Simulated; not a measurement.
# Hf2CCl2 MXene bilayer (AA) in a perpendicular field, part 4 of 4

What dipole does a perpendicular field induce in the Hf2CCl2 MXene bilayer (AA)? A positive field points along +c.

Plane-wave DFT, r2SCAN-D4, built-in PAW.

So far. Step 11 (Field on, atoms free, field -0.1 V/Å): The dipole is -0.0890 e·Å. Step 12 (Response, atoms relaxed): The induced dipole is that of a conductor 16.19 Å thick.

## 13. The same run with other settings: basis.xc_grid = 3

This step: plane-wave DFT, r2SCAN-D4, built-in PAW.

A run with a changed input: it repeats the earlier run at 0.03 V/Å with basis.xc_grid to 3.

input.yaml reads:

```yaml
crystal:
  lattice:
    - [3.3883349735, 0.0, 0.0]
    - [-1.6941674868, 2.9343841636, 0.0]
    - [0.0, 0.0, 32.9363254659]
  atoms:
    - { symbol: Cl, position: [0.3333333333, 0.6666666667, 0.2732545259] }
    - { symbol: Hf, position: [0.6666666667, 0.3333333333, 0.3273069058] }
    - { symbol: C, position: [0.0, 0.0, 0.3625828271] }
    - { symbol: Hf, position: [0.3333333333, 0.6666666667, 0.3978679614] }
    - { symbol: Cl, position: [0.6666666667, 0.3333333333, 0.4518669728] }
    - { symbol: Cl, position: [0.3333333333, 0.6666666667, 0.5481330272] }
    - { symbol: Hf, position: [0.6666666667, 0.3333333333, 0.6021320386] }
    - { symbol: C, position: [0.0, 0.0, 0.6374171729] }
    - { symbol: Hf, position: [0.3333333333, 0.6666666667, 0.6726930942] }
    - { symbol: Cl, position: [0.6666666667, 0.3333333333, 0.7267454741] }
kpoints:
  mp_grid: { grid: [18, 18, 1] }
  band_path:
    path: [[0, 0, 0], [0.5, 0, 0], [0.33333333, 0.33333333, 0], [0, 0, 0]]
    npoints: 16
hamiltonian:
  xc: r2scan
  dispersion: d4
scf:
  occupations: { method: fermi_dirac, width: 0.05 }
  convergence: { dr2_threshold: 1.0e-10 }
efield:
  axis: 3
  dipole_correction: true
  ramp_position: 0.97
  ramp_width: 0.06
  amplitude: 0.03
output:
  write_potential: true
  write_density: true
  volumetric_format: npy
basis:
  xc_grid: 3
```

Launch:

```
$ dft run input.yaml --threads 4 --pin off --max-ram 12288MiB --backend cpu --events-out ev --progress --plain --runs-dir out
```

Numbers of over 12 decimals in the logs are rounded to 6 here.

What it wrote:

```text
[...]
Crystal: 10 atoms, lattice volume = 327.475 Å³
Basis set: ecut = 500 eV, 8305 PW (Γ), exchange–correlation on 75×75×729 points (27 copies of the dense FFT grid, shifted against one another)
Bands: 84, of which v1, the nominal top of the filled ones, is band 70 counted from 1 (69 counted from 0)
Symmetry: 6 space group operations
k-points: 37 of 324 (time reversal used)
[...]
SCF iter   1: F=—  HF=-67787.008887 eV  |F-HF|=—  |Δ(HF+E_count)|=         —  Δρ=6.39e-3  dr2=1.28e0  dr2_τ=4.16e-1  ethr=1.77e-3  p=0.000 e·Å  D=5.02e-13 V/Å  ΔV_dip=-0.00 eV  dr2_dipole=6.64e-1  V_vac-E_F(+/−)=4.78/3.87 eV  ⟨swp⟩=6.7  Hψ=12575  notcnv=0  defer=74
[...]
SCF iter  13: F=-67787.098957 eV  HF=-67787.098957 eV  |F-HF|=2.04e-10  |Δ(HF+E_count)|=  2.47e-10  Δρ=8.12e-8  dr2=3.28e-11  dr2_τ=5.34e-12  ethr=1.00e-12  p=0.027 e·Å  D=1.47e-2 V/Å  ΔV_dip=-0.48 eV  dr2_dipole=9.32e-12  V_vac-E_F(+/−)=4.01/3.58 eV  ⟨swp⟩=14.8  Hψ=12326  notcnv=0
SCF 1 converged in 13 iterations: F = -67787.098957 eV  dr2 = 3.28e-11
[...]
SCF converged after 13 iterations
Free energy (F): -67787.098957 eV
[...]
Internal energy: -67787.076042 eV  (E = F + TS)
E sigma→0 (E₀):  -67787.087499 eV
Entropy (-TS):   -0.022915 eV (-2.292 meV/atom)
Fermi energy:    6.118136 eV
Dipole field:    D = 0.014665 V/Å  (p = 0.026540 e·Å, saw-weighted, corrected)
Work function:   not extracted (applied field tilts the vacuum); planar V_es + V_field profile in the machine report
[...]
--- Band table (eV; the first three rows and the last of 37) ---
  k-point 0: bands = [... 66 lower, 2.7534, 2.7534, 6.1002, 6.1002, 6.1032, 6.1032, 6.8618, 6.8814, ... 10 higher]
  k-point 1: bands = [... 66 lower, 2.6997, 2.7173, 5.9842, 5.9877, 6.1758, 6.1796, 6.8783, 6.9052, ... 10 higher]
  k-point 2: bands = [... 66 lower, 2.6122, 2.6298, 5.6730, 5.6797, 6.3923, 6.3973, 6.9357, 6.9815, ... 10 higher]
  k-point 36: bands = [... 66 lower, 2.4334, 2.4393, 6.6107, 6.7079, 7.0103, 7.0109, 7.0234, 7.0250, ... 10 higher]
```

Run time: 2 min. Hardware: 4 threads of Arm Neoverse V1, shared host; peak memory 2.1 GiB.

This step gave:

* energy at zero smearing: -67787.0875 eV
* dipole along the normal: 0.02654 e·Å

Electronic bands along the path, in eV, zero at the Fermi level:

```
  point  band 67  band 68  band 69  band 70  band 71  band 72  band 73  band 74
      Γ    -3.36    -3.36    -0.02    -0.02    -0.01    -0.01     0.74     0.76
halfway    -3.65    -3.64    -1.53    -1.50     1.09     1.21     1.27     1.28
      M    -3.52    -3.51    -2.52    -2.49     2.50     2.51     3.05     3.28
halfway    -3.73    -3.72    -1.33    -1.29     1.76     1.79     2.39     2.42
      K    -3.68    -3.68     0.49     0.59     0.89     0.89     0.91     0.91
halfway    -3.98    -3.98    -0.98    -0.90     0.00     0.01     2.11     2.30
      Γ    -3.36    -3.36    -0.02    -0.02    -0.01    -0.01     0.74     0.76
```

```
                     quantity  this run  earlier run  difference
dipole along the normal (e·Å)   0.02654      0.02654     -2.6e-7
```

The dipole moves by under 0.5 % or 5e-5 e·Å.

Of the bands kept, 4 cross the Fermi level on this path.

## 14. Varying the input

Another changed input: it repeats the earlier run at 0.03 V/Å with scf.convergence.dr2_threshold from 1e-10 to 1e-08 and scf.mixing.preconditioner to resta.

input.yaml, as its differences from that of step 13:

```diff
@@ -26,3 +26,4 @@
   occupations: { method: fermi_dirac, width: 0.05 }
-  convergence: { dr2_threshold: 1.0e-10 }
+  convergence: { dr2_threshold: 1.0e-08 }
+  mixing: { preconditioner: resta }
 efield:
@@ -37,3 +38 @@
   volumetric_format: npy
-basis:
-  xc_grid: 3
```

What it wrote:

```text
[...]
Crystal: 10 atoms, lattice volume = 327.475 Å³
Basis set: ecut = 500 eV, 8305 PW (Γ), exchange–correlation on 100×100×972 points (64 copies of the dense FFT grid, shifted against one another)
Bands: 84, of which v1, the nominal top of the filled ones, is band 70 counted from 1 (69 counted from 0)
Symmetry: 6 space group operations
k-points: 37 of 324 (time reversal used)
[...]
SCF iter   1: F=—  HF=-67787.008868 eV  |F-HF|=—  |Δ(HF+E_count)|=         —  Δρ=6.39e-3  dr2=1.28e0  dr2_τ=4.16e-1  ethr=1.77e-3  p=0.000 e·Å  D=5.02e-13 V/Å  ΔV_dip=-0.00 eV  dr2_dipole=6.64e-1  V_vac-E_F(+/−)=4.78/3.87 eV  ⟨swp⟩=6.7  Hψ=12573  notcnv=0  defer=74
[...]
SCF iter  18: F=-67787.098955 eV  HF=-67787.098955 eV  |F-HF|=7.01e-9  |Δ(HF+E_count)|=   4.70e-9  Δρ=9.96e-7  dr2=7.33e-9  dr2_τ=4.07e-10  ethr=7.14e-12  p=0.027 e·Å  D=1.47e-2 V/Å  ΔV_dip=-0.48 eV  dr2_dipole=4.61e-9  V_vac-E_F(+/−)=4.01/3.58 eV  ⟨swp⟩=15.0  Hψ=13574  notcnv=0
SCF 1 converged in 18 iterations: F = -67787.098955 eV  dr2 = 7.33e-9
[...]
SCF converged after 18 iterations
Stability not checked: this state was not tested for a lower state beside it, because the mixer in use, unlike msr1, does not test its closes by its own steps (another_mixer; see scf.mixing.algorithm and scf.lower_state_search)
Free energy (F): -67787.098955 eV
[...]
Internal energy: -67787.076040 eV  (E = F + TS)
E sigma→0 (E₀):  -67787.087497 eV
Entropy (-TS):   -0.022915 eV (-2.292 meV/atom)
Fermi energy:    6.118165 eV
Dipole field:    D = 0.014598 V/Å  (p = 0.026419 e·Å, saw-weighted, corrected)
Work function:   not extracted (applied field tilts the vacuum); planar V_es + V_field profile in the machine report
[...]
--- Band table (eV; the first three rows and the last of 37) ---
  k-point 0: bands = [... 66 lower, 2.7534, 2.7534, 6.1002, 6.1002, 6.1033, 6.1033, 6.8618, 6.8814, ... 10 higher]
  k-point 1: bands = [... 66 lower, 2.6998, 2.7173, 5.9842, 5.9877, 6.1759, 6.1796, 6.8784, 6.9052, ... 10 higher]
  k-point 2: bands = [... 66 lower, 2.6122, 2.6298, 5.6731, 5.6797, 6.3924, 6.3973, 6.9357, 6.9815, ... 10 higher]
  k-point 36: bands = [... 66 lower, 2.4334, 2.4393, 6.6107, 6.7079, 7.0103, 7.0109, 7.0234, 7.0250, ... 10 higher]
```

Wall time 2.4 min (4 threads); peak memory 2.3 GiB.

Numbers from this step:

```
dipole along the normal : 0.02642 e·Å
```

The electronic bands at the labelled points (eV, zero at the Fermi level):

(Unchanged from step 13.)

```
                     quantity  this run  earlier run  difference
dipole along the normal (e·Å)   0.02642      0.02654     -1.2e-4
```

The dipole moves by under 0.5 % or 5e-5 e·Å. The run took 18 SCF cycles against 13.

Of the bands kept, 4 cross the Fermi level on this path.

## 15. Summary of results

```json
{
  "gap without field": "none",
  "work function, upper face": "3.80 eV",
  "equivalent conductor thickness, atoms held": "16.1 Å",
  "equivalent conductor thickness, atoms relaxed": "16.2 Å"
}
```

**Reading.** The induced dipole equals that of a perfect conductor 16.10 Å thick, while the outer atoms lie 14.94 Å apart. Letting the atoms follow the field adds 0.09 Å to the equivalent conductor thickness: the ionic part of the response. There is no gap over 0.03 eV, with or without the field. The main runs have no spin polarisation; a magnetic state could lie lower and would change these results. Spin-orbit coupling is left out, which matters for the bands of elements this heavy. The MXene's terminations sit over the metal atoms of its far layer; the site over carbon or nitrogen, which some compounds prefer, was not run.

[Logs are printed without paths, hosts, clocks, repeated set-up lines and the standing remarks that a program may print on its own settings, such as how far it seeks lower states.]

[Hosts, paths, dates, database ids (printed as entryN), source tags and the programs' standing remarks are cut or masked in the printed files.]

[Maps of the electrostatic potential energy from the program leave out the sawtooth potential of an applied field or a dipole correction, so their vacuum need not be flat; planar profiles and work functions include it.]
